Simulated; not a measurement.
# Transmission past a defect: W wire along [100], 3 atoms a period, divacancy of W and W

Aim: how much does this defect scatter, and at which energies?

Program: an electronic-structure code. Level of theory: DFT PBE, plane waves, PAW; relaxation of a wire's period, in the first sound run; inputs show where later runs differ. Results are calculated unless marked as measured.

## Step 1: The structure

The cell holds 3 atoms: 3 W. Its edges and angles: a = 9.970 Å, b = 8.385 Å, c = 3.170 Å, α = 90.0°, β = 90.0°, γ = 90.0°. Vacuum lies along a and b. The structure's axis is c.

## Step 2: The relaxed wire

Band widths follow the bond lengths, so the wire is relaxed first. The atoms and the third cell vector are free; the box across stays fixed as vacuum. A Fermi-Dirac smearing is set since the result may be a metal. The pressure printed is a third of the stress's trace over the whole box, vacuum included; only the stress along the axis is relaxed.

input.yaml

```yaml
crystal:
  lattice:
    - [9.97, 0.0, 0.0]
    - [0.0, 8.385, 0.0]
    - [0.0, 0.0, 3.17]
  atoms:
    - { symbol: W, position: [0.5, 0.405485987, 0.0] }
    - { symbol: W, position: [0.341023069, 0.594514013, 0.5] }
    - { symbol: W, position: [0.658976931, 0.594514013, 0.5] }
kpoints:
  mp_grid: { grid: [1, 1, 26] }
scf:
  occupations: { method: fermi_dirac, width: 0.05 }
hamiltonian:
  xc: pbe
relax:
  cell: { fix: [a, b, alpha, beta, gamma] }
  max_steps: 60
```

The run is started by

```bash
dft run input.yaml --threads 4 --pin off --max-ram 16384MiB --backend cpu --events-out ev --progress --plain --runs-dir out
```

Numbers of over 12 decimals in the logs are rounded to 6 here.

What it wrote:

```text
Engine: dft, aarch64-unknown-linux-gnu
Pseudopotentials: kind: paw
Pseudopotential: W, paw, valence charge 14, recommended cutoff 420 eV (normal), W.paw
Functional definition: PBE
  parameter kappa = 0.804
  parameter beta = 0.066725
  exchange = pbe_x(kappa = kappa, mu = beta*pi^2/3)
  correlation = pbe_c(beta = beta)
Crystal: 3 atoms, lattice volume = 265.007 Å³
Basis set: ecut = 420 eV, 5187 PW (Γ), exchange–correlation on 144×120×48 points (8 copies of the dense FFT grid, shifted against one another)
Bands: 26, of which v1, the nominal top of the filled ones, is band 21 counted from 1 (20 counted from 0)
Symmetry: 4 space group operations
Space group: Pmm2 (ITA 25), of the structure as read, at distance tolerance 6.4e-5 Å
k-points: 14 of 26
Non-local potential: W, projectors of the file, l = 0: 3, l = 1: 2, l = 2: 2, l = 3: 1
PAW form: soft (Blöchl's): semilocal exchange-correlation on the pseudo side does not see the compensation charge
PAW one-centre angular grid: W, 590 points (default); XC on 64 Gauss nodes
Initial density: superposition of atomic densities (neutral atoms: chi_scale 0, normalization atom), corrected by the library's trained network
Initial wavefunctions: pseudopotential atomic-orbital guess
Functional: x = pbe(κ = 0.804, μ = 0.219515), c = pbe(β = 0.066725)
SCF iter   1: F=—  HF=-31141.948083 eV  |F-HF|=—  |Δ(HF+E_count)|=         —  Δρ=9.58e-3  dr2=4.95e-1  ethr=1.77e-3  ⟨swp⟩=5.6  Hψ=1497  notcnv=0
preconditioner: auto → LDOS  [metal: Δε(μ)=0.043 eV  Ē_g=2.493 eV  σ=0.050 eV  W_gap=0.21  n_scr=28 (ndim 8)  ℏωp=9.7 eV  f_vac=0.557  D(μ)=8.30/eV (n_scr^D=58)  β→1.0]
SCF iter   2: F=—  HF=-31141.924825 eV  |F-HF|=—  |Δ(HF+E_count)|=   2.33e-2  Δρ=7.35e-3  dr2=2.74e-1  ethr=1.18e-3  ⟨swp⟩=2.6  Hψ=666  notcnv=0
SCF iter   3: F=—  HF=-31141.903122 eV  |F-HF|=—  |Δ(HF+E_count)|=   2.17e-2  Δρ=1.18e-3  dr2=5.55e-3  ethr=6.53e-4  ⟨swp⟩=2.0  Hψ=474  notcnv=0
SCF iter   4: F=—  HF=-31141.904590 eV  |F-HF|=—  |Δ(HF+E_count)|=   1.47e-3  Δρ=4.11e-4  dr2=4.72e-4  ethr=1.32e-5  ⟨swp⟩=2.0  Hψ=488  notcnv=0
SCF iter   5: F=—  HF=-31141.905028 eV  |F-HF|=—  |Δ(HF+E_count)|=   4.38e-4  Δρ=1.92e-4  dr2=1.37e-4  ethr=1.12e-6  ⟨swp⟩=2.0  Hψ=497  notcnv=0
SCF iter   6: F=—  HF=-31141.905092 eV  |F-HF|=—  |Δ(HF+E_count)|=   6.40e-5  Δρ=7.76e-5  dr2=2.39e-5  ethr=3.26e-7  ⟨swp⟩=2.0  Hψ=492  notcnv=0
SCF iter   7: F=—  HF=-31141.905162 eV  |F-HF|=—  |Δ(HF+E_count)|=   7.05e-5  Δρ=2.78e-5  dr2=1.82e-6  ethr=5.70e-8  ⟨swp⟩=2.0  Hψ=491  notcnv=0
SCF iter   8: F=—  HF=-31141.905165 eV  |F-HF|=—  |Δ(HF+E_count)|=   2.61e-6  Δρ=9.66e-6  dr2=1.88e-7  ethr=4.33e-9  ⟨swp⟩=2.0  Hψ=498  notcnv=0
SCF iter   9: F=-31141.905165 eV  HF=-31141.905165 eV  |F-HF|=1.66e-8  |Δ(HF+E_count)|=   4.01e-7  Δρ=2.43e-6  dr2=1.80e-8  ethr=2.38e-10  ⟨swp⟩=5.1  Hψ=1281  notcnv=0
SCF 1 converged in 9 iterations: F = -31141.905165 eV  dr2 = 1.80e-8
  greatest PAW one-centre occupation: 1.000 electrons in one spin orbital (limit 2), on the W atom at site 0 (counted from 0), in its partial waves of l = 0
relax step   1: F+E_penalty+E_count = -31141.90516505 eV  Δ(F+E_penalty+E_count) = +0.000e0 eV  max|allowed force component| = 5.045e0 eV/Å  Δτ_max = 0.0000 Å  P = -7.995 GPa  Ω = 265.007 Å³  fix = [a, b, alpha, beta, gamma]  reactions: a -8.587, b -4.948 GPa  (9 SCF iters, dr2 threshold 1.00e-7 eV, accepted)
Crystal: 3 atoms, lattice volume = 260.405 Å³
Basis set: ecut = 420 eV, 5055 PW (Γ), exchange–correlation on 144×120×48 points (8 copies of the dense FFT grid, shifted against one another)
Initial density: handed on by an earlier stage of this run
Initial wavefunctions: those handed on with the density
SCF iter   1: F=—  HF=-31144.465076 eV  |F-HF|=—  |Δ(HF+E_count)|=         —  Δρ=1.85e-2  dr2=1.65e0  ethr=3.10e-3  ⟨swp⟩=8.2  Hψ=1813  notcnv=0
preconditioner: auto → LDOS  [metal: Δε(μ)=0.020 eV  Ē_g=3.434 eV  σ=0.050 eV  W_gap=0.10  n_scr=26 (ndim 8)  ℏωp=9.8 eV  f_vac=0.591  D(μ)=5.97/eV (n_scr^D=32)  β→1.0]
SCF iter   2: F=—  HF=-31144.508730 eV  |F-HF|=—  |Δ(HF+E_count)|=   4.37e-2  Δρ=1.54e-2  dr2=1.94e0  ethr=3.10e-3  ⟨swp⟩=3.9  Hψ=913  notcnv=0
SCF iter   3: F=—  HF=-31144.215425 eV  |F-HF|=—  |Δ(HF+E_count)|=   2.93e-1  Δρ=2.23e-3  dr2=2.72e-2  ethr=3.10e-3  ⟨swp⟩=2.4  Hψ=577  notcnv=0
SCF iter   4: F=—  HF=-31144.218726 eV  |F-HF|=—  |Δ(HF+E_count)|=   3.30e-3  Δρ=8.05e-4  dr2=2.97e-3  ethr=6.49e-5  ⟨swp⟩=2.4  Hψ=650  notcnv=0
SCF iter   5: F=—  HF=-31144.219876 eV  |F-HF|=—  |Δ(HF+E_count)|=   1.15e-3  Δρ=3.49e-4  dr2=9.33e-4  ethr=7.06e-6  ⟨swp⟩=2.0  Hψ=518  notcnv=0
SCF iter   6: F=—  HF=-31144.220138 eV  |F-HF|=—  |Δ(HF+E_count)|=   2.62e-4  Δρ=1.35e-4  dr2=7.82e-5  ethr=2.22e-6  ⟨swp⟩=2.0  Hψ=491  notcnv=0
SCF iter   7: F=—  HF=-31144.220199 eV  |F-HF|=—  |Δ(HF+E_count)|=   6.12e-5  Δρ=4.47e-5  dr2=4.27e-6  ethr=1.86e-7  ⟨swp⟩=2.1  Hψ=512  notcnv=0
SCF iter   8: F=—  HF=-31144.220210 eV  |F-HF|=—  |Δ(HF+E_count)|=   1.07e-5  Δρ=1.77e-5  dr2=7.52e-7  ethr=1.02e-8  ⟨swp⟩=2.3  Hψ=561  notcnv=0
SCF iter   9: F=-31144.220212 eV  HF=-31144.220212 eV  |F-HF|=1.43e-7  |Δ(HF+E_count)|=   1.49e-6  Δρ=5.63e-6  dr2=8.19e-8  ethr=7.14e-10  ⟨swp⟩=5.1  Hψ=1407  notcnv=0
SCF 2 converged in 9 iterations: F = -31144.220212 eV  dr2 = 8.19e-8
  greatest PAW one-centre occupation: 1.000 electrons in one spin orbital (limit 2), on the W atom at site 2 (counted from 0), in its partial waves of l = 0
relax step   2: F+E_penalty+E_count = -31144.22021182 eV  Δ(F+E_penalty+E_count) = -2.315e0 eV  max|allowed force component| = 2.322e0 eV/Å  Δτ_max = 0.1949 Å  P = -2.522 GPa  Ω = 260.405 Å³  energy of the carried Pulay correction = +2.567e-4 eV  fix = [a, b, alpha, beta, gamma]  reactions: a -3.980, b -0.400 GPa  (9 SCF iters, dr2 threshold 3.00e-7 eV, accepted)
Crystal: 3 atoms, lattice volume = 258.316 Å³
Basis set: ecut = 420 eV, 5039 PW (Γ), exchange–correlation on 144×120×48 points (8 copies of the dense FFT grid, shifted against one another)
iter 1 solved again at ethr=1.73e-3 eV; its pass at ethr=3.10e-3 eV (dr2=7.25e-1 eV) is discarded
SCF iter   1: F=—  HF=-31144.806632 eV  |F-HF|=—  |Δ(HF+E_count)|=         —  Δρ=1.55e-2  dr2=7.37e-1  ethr=1.73e-3  ⟨swp⟩=1.0  Hψ=2253  notcnv=0
preconditioner: auto → LDOS  [metal: Δε(μ)=0.039 eV  Ē_g=3.823 eV  σ=0.050 eV  W_gap=0.19  n_scr=26 (ndim 8)  ℏωp=9.8 eV  f_vac=0.607  D(μ)=6.54/eV (n_scr^D=36)  β→1.0]
SCF iter   2: F=—  HF=-31144.835943 eV  |F-HF|=—  |Δ(HF+E_count)|=   2.93e-2  Δρ=9.30e-3  dr2=7.08e-1  ethr=1.73e-3  ⟨swp⟩=3.1  Hψ=676  notcnv=0
[...]
[... from here on, the SCF cycles and remarks between the steps are left out ...]
relax step   4: F+E_penalty+E_count = -31144.82848267 eV  Δ(F+E_penalty+E_count) = -1.119e-1 eV  max|allowed force component| = 1.099e0 eV/Å  Δτ_max = 0.1747 Å  P = +0.504 GPa  Ω = 246.101 Å³  energy of the carried Pulay correction = +1.105e-3 eV  fix = [a, b, alpha, beta, gamma]  reactions: a +1.714, b +0.137 GPa  (10 SCF iters, dr2 threshold 3.00e-7 eV, accepted)
relax step   5: F+E_penalty+E_count = -31144.88021860 eV  Δ(F+E_penalty+E_count) = -5.174e-2 eV  max|allowed force component| = 1.203e0 eV/Å  Δτ_max = 0.0905 Å  P = -1.526 GPa  Ω = 239.419 Å³  energy of the carried Pulay correction = +1.530e-3 eV  fix = [a, b, alpha, beta, gamma]  reactions: a -2.009, b +0.093 GPa  (8 SCF iters, dr2 threshold 3.00e-7 eV, accepted)
relax step   6: F+E_penalty+E_count = -31145.10763706 eV  Δ(F+E_penalty+E_count) = -2.274e-1 eV  max|allowed force component| = 1.101e0 eV/Å  Δτ_max = 0.0745 Å  P = -1.504 GPa  Ω = 228.266 Å³  energy of the carried Pulay correction = +2.286e-3 eV  fix = [a, b, alpha, beta, gamma]  reactions: a -1.955, b +0.781 GPa  (9 SCF iters, dr2 threshold 3.00e-7 eV, accepted)
relax step   7: F+E_penalty+E_count = -31145.48672861 eV  Δ(F+E_penalty+E_count) = -3.791e-1 eV  max|allowed force component| = 5.918e-2 eV/Å  Δτ_max = 0.1112 Å  P = -0.331 GPa  Ω = 215.379 Å³  energy of the carried Pulay correction = +3.239e-3 eV  fix = [a, b, alpha, beta, gamma]  reactions: a +0.136, b +0.188 GPa  (8 SCF iters, dr2 threshold 3.00e-7 eV, accepted)
relax step   8: F+E_penalty+E_count = -31145.49451802 eV  Δ(F+E_penalty+E_count) = -7.789e-3 eV  max|allowed force component| = 8.922e-2 eV/Å  Δτ_max = 0.0056 Å  P = +0.408 GPa  Ω = 212.139 Å³  energy of the carried Pulay correction = +3.494e-3 eV  fix = [a, b, alpha, beta, gamma]  reactions: a +0.152, b +0.311 GPa  (7 SCF iters, dr2 threshold 3.00e-7 eV, accepted)
relax step   9: F+E_penalty+E_count = -31145.49662441 eV  Δ(F+E_penalty+E_count) = -2.106e-3 eV  max|allowed force component| = 8.731e-2 eV/Å  Δτ_max = 0.0038 Å  P = -0.001 GPa  Ω = 213.097 Å³  energy of the carried Pulay correction = +3.418e-3 eV  fix = [a, b, alpha, beta, gamma]  reactions: a -0.023, b +0.048 GPa  (6 SCF iters, dr2 threshold 3.00e-7 eV, accepted)
relax step  10: F+E_penalty+E_count = -31145.49661869 eV  Δ(F+E_penalty+E_count) = +5.715e-6 eV  max|allowed force component| = 6.123e-2 eV/Å  Δτ_max = 0.0053 Å  P = +0.111 GPa  Ω = 213.300 Å³  energy of the carried Pulay correction = +3.402e-3 eV  fix = [a, b, alpha, beta, gamma]  reactions: a +0.122, b +0.266 GPa  (5 SCF iters, dr2 threshold 3.00e-7 eV, accepted)
relax step  11: F+E_penalty+E_count = -31145.49683457 eV  Δ(F+E_penalty+E_count) = -2.159e-4 eV  max|allowed force component| = 1.594e-3 eV/Å  Δτ_max = 0.0020 Å  P = +0.066 GPa  Ω = 213.137 Å³  energy of the carried Pulay correction = +3.415e-3 eV  fix = [a, b, alpha, beta, gamma]  reactions: a +0.025, b +0.175 GPa  (5 SCF iters, dr2 threshold 2.34e-7 eV, accepted)
Basis set: ecut = 420 eV, 4177 PW (Γ), exchange–correlation on 144×120×36 points (8 copies of the dense FFT grid, shifted against one another)
Initial wavefunctions: pseudopotential atomic-orbital guess (no wavefunctions were taken with the density)
iter 1 solved again at ethr=1.22e-7 eV; its pass at ethr=3.10e-3 eV (dr2=5.13e-5 eV) is discarded
SCF iter   1: F=—  HF=-31145.494932 eV  |F-HF|=—  |Δ(HF+E_count)|=         —  Δρ=1.58e-4  dr2=7.15e-6  ethr=1.22e-7  ⟨swp⟩=4.6  Hψ=2818  notcnv=0
preconditioner: auto → LDOS  [metal: Δε(μ)=0.069 eV  Ē_g=3.670 eV  σ=0.050 eV  W_gap=0.33  n_scr=30 (ndim 8)  ℏωp=10.8 eV  f_vac=0.567  D(μ)=3.25/eV (n_scr^D=20)  β→1.0]
SCF iter   2: F=—  HF=-31145.494917 eV  |F-HF|=—  |Δ(HF+E_count)|=   1.58e-5  Δρ=1.63e-5  dr2=2.91e-7  ethr=1.70e-8  ⟨swp⟩=2.0  Hψ=660  notcnv=0
SCF iter   3: F=—  HF=-31145.495005 eV  |F-HF|=—  |Δ(HF+E_count)|=   8.81e-5  Δρ=5.07e-6  dr2=1.12e-7  ethr=6.93e-10  ⟨swp⟩=2.9  Hψ=733  notcnv=0
SCF iter   4: F=—  HF=-31145.495005 eV  |F-HF|=—  |Δ(HF+E_count)|=   2.43e-8  Δρ=1.47e-6  dr2=1.25e-8  ethr=2.66e-10  ⟨swp⟩=2.9  Hψ=683  notcnv=0
SCF iter   5: F=—  HF=-31145.495005 eV  |F-HF|=—  |Δ(HF+E_count)|=   2.87e-9  Δρ=3.65e-7  dr2=5.04e-10  ethr=2.98e-11  ⟨swp⟩=2.4  Hψ=587  notcnv=0
SCF iter   6: F=—  HF=-31145.495005 eV  |F-HF|=—  |Δ(HF+E_count)|=  4.73e-11  Δρ=1.77e-7  dr2=1.77e-10  ethr=1.20e-12  ⟨swp⟩=2.6  Hψ=630  notcnv=0
SCF iter   7: F=-31145.495005 eV  HF=-31145.495005 eV  |F-HF|=1.46e-11  |Δ(HF+E_count)|=  2.18e-11  Δρ=6.93e-8  dr2=1.35e-11  ethr=1.00e-12  ⟨swp⟩=6.9  Hψ=1952  notcnv=0
SCF 12 converged in 7 iterations: F = -31145.495005 eV  dr2 = 1.35e-11
relax step  12: F+E_penalty+E_count = -31145.49500456 eV  Δ(F+E_penalty+E_count) = +1.830e-3 eV  max|allowed force component| = 1.893e-3 eV/Å  Δτ_max = 0.0000 Å  P = +0.063 GPa  Ω = 213.137 Å³  fix = [a, b, alpha, beta, gamma]  reactions: a +0.024, b +0.173 GPa  stress off target by 8.00e-3 GPa on what of the cell is left free  SCF on the basis re-selected at this cell (its energy is not comparable with the rows above)  (7 SCF iters)
basis re-selected at this cell: Δ(F+E_penalty+E_count) = +1.830e-3 eV, ΔP = -0.003 GPa vs the last step (what re-selecting the basis moved, of the pressure what is left beyond the Pulay correction that the steps carried, after the strain that the cell walked since its last selection, with what the two solves' SCF thresholds leave and, on support functions, any second-order correction that the steps lacked; it is no measure of the basis error at this ecutwfc). The dense FFT grid was sized anew with the basis: this SCF ran on 72×60×18 points, the steps before it on 72×60×24, so part of this shift can come from that change (see relax.cell in the input reference). [rest of the remark cut]
SCF converged after 7 iterations
Free energy (F): -31145.495005 eV
Harris-Foulkes:  -31145.495005 eV  (|F-HF|=1.46e-11)
Internal energy: -31145.466967 eV  (E = F + TS)
E sigma→0 (E₀):  -31145.480986 eV
Entropy (-TS):   -0.028038 eV (-9.346 meV/atom)
Fermi energy:    1.709495 eV
--- Per-component energies (eV) ---
  E_band       = -1095.069173
  E_kinetic    = 1340.987968
  E_local      = -11661.516876  (includes V_loc(G=0)·N_el)
  E_nonlocal   = 13.048897
  E_hartree    = 5146.425417
  E_xc         = -791.624885
  E_vxc        = -704.201541  (∫ρ·V_xc dr)
  E_paw        = -25689.277671  (= ΣΔE_a)
  E_vpaw       = -376.238302  (= ΣTr[D̂ρ^β])
  E_aug_tail   = -0.000181  (compensation charges beyond the density's cutoff)
  E_ewald      = 496.490364
  E_smearing   = -0.028038  (= −TS)
  E_closure    = 0.000000  (closes the sum)
  Σ components = -31145.495005   (vs F -31145.495005, Δ=0.00e0)
--- Forces (eV/Å), atoms counted from 1 ---
  atom   1  W      0.00000000     0.00040720     0.00000000
  atom   2  W     -0.00189331    -0.00020372     0.00000000
  atom   3  W      0.00189331    -0.00020372     0.00000000
  max |Σ_I F_I| component: 2.47e-7 eV/Å
--- Stress (GPa, compression-positive) ---
        0.023655       0.000000       0.000000
        0.000000       0.173397       0.000000
        0.000000       0.000000      -0.007996
  P = ⅓ Tr σ = 0.0630 GPa (0.630 kbar)
--- Relaxed structure (11 steps of the walk, 11 accepted, 1 SCFs on fresh bases) ---
  F+E_penalty+E_count = -31145.49500456 eV   max|allowed force component| = 1.893e-3 eV/Å   (the final SCF, on the basis selected at the relaxed cell)
  cell:  # Å, volume = 213.1372 Å³
    - [9.97, 0.0, 0.0]
    - [0.0, 8.385, 0.0]
    - [0.0, 0.0, 2.549535]
  atoms:
    - { symbol: W, position: [0.5, 0.374264, 0.0] }
    - { symbol: W, position: [0.374725, 0.610125, 0.500000] }
    - { symbol: W, position: [0.625275, 0.610125, 0.500000] }
```

It took 30 s on 4 threads of Arm Neoverse V1, shared host; peak memory 0.57 GiB.

The steps of the relaxation:

| step | energy less that of the first step (eV) | largest force component (eV/Å) | pressure (GPa) | volume (Å³) |
| --- | --- | --- | --- | --- |
| 1 | 0.0000 | 5.0454 | -7.99 | 265.01 |
| 2 | -2.3150 | 2.3215 | -2.52 | 260.40 |
| 3 | -2.8114 | 2.6105 | 1.75 | 258.32 |
| 4 | -2.9233 | 1.0990 | 0.50 | 246.10 |
| 5 | -2.9751 | 1.2027 | -1.53 | 239.42 |
| 6 | -3.2025 | 1.1014 | -1.50 | 228.27 |
| 7 | -3.5816 | 0.0592 | -0.33 | 215.38 |
| 8 | -3.5894 | 0.0892 | 0.41 | 212.14 |
| 9 | -3.5915 | 0.0873 | 0.00 | 213.10 |
| 10 | -3.5915 | 0.0612 | 0.11 | 213.30 |
| 11 | -3.5917 | 0.0016 | 0.07 | 213.14 |
| 12* | -3.5898 | 0.0019 | 0.06 | 213.14 |

Relaxation steps marked * repeat the geometry before them on a plane-wave basis chosen anew for their cell, so energy and pressure can jump there.

Forces are held to the 4 operations that the run works with; a distortion that breaks them can't arise in this run.

| cell as run | before | after | change |
| --- | --- | --- | --- |
| c (Å) | 3.170 | 2.550 | -19.6 % |

The atoms that moved most (Å, along periodic axes as changes of fractional coordinates times the final cell, across vacuum about the mean position):

| atom | dx | dy | dz | length |
| --- | --- | --- | --- | --- |
| W3 | -0.336 | 0.131 | 0.000 | 0.361 |
| W2 | 0.336 | 0.131 | 0.000 | 0.361 |
| W1 | 0.000 | -0.262 | 0.000 | 0.262 |

Final coordinates:

```
W
1.0
     9.97000    0.00000    0.00000
     0.00000    8.38500    0.00000
     0.00000    0.00000    2.54954
W
3
Direct
  0.50000 0.37426 0.00000
  0.37473 0.61012 0.50000
  0.62527 0.61012 0.50000
```

Numbers from this step:

| Quantity | Value |
| --- | --- |
| energy at zero smearing | -31145.4810 eV |
| cell length along the wire | 2.550 Å |

The cell's length comes to 2.550 Å with spin left out. That is -20 % against the start, more than a small adjustment.

(Continued in part 2 of 3.)

[Logs are printed without paths, hosts, clocks, repeated set-up lines and the standing remarks that a program may print on its own settings, such as how far it seeks lower states.]

[Hosts, paths, dates, database ids (printed as entryN), source tags and the programs' standing remarks are cut or masked in the printed files.]
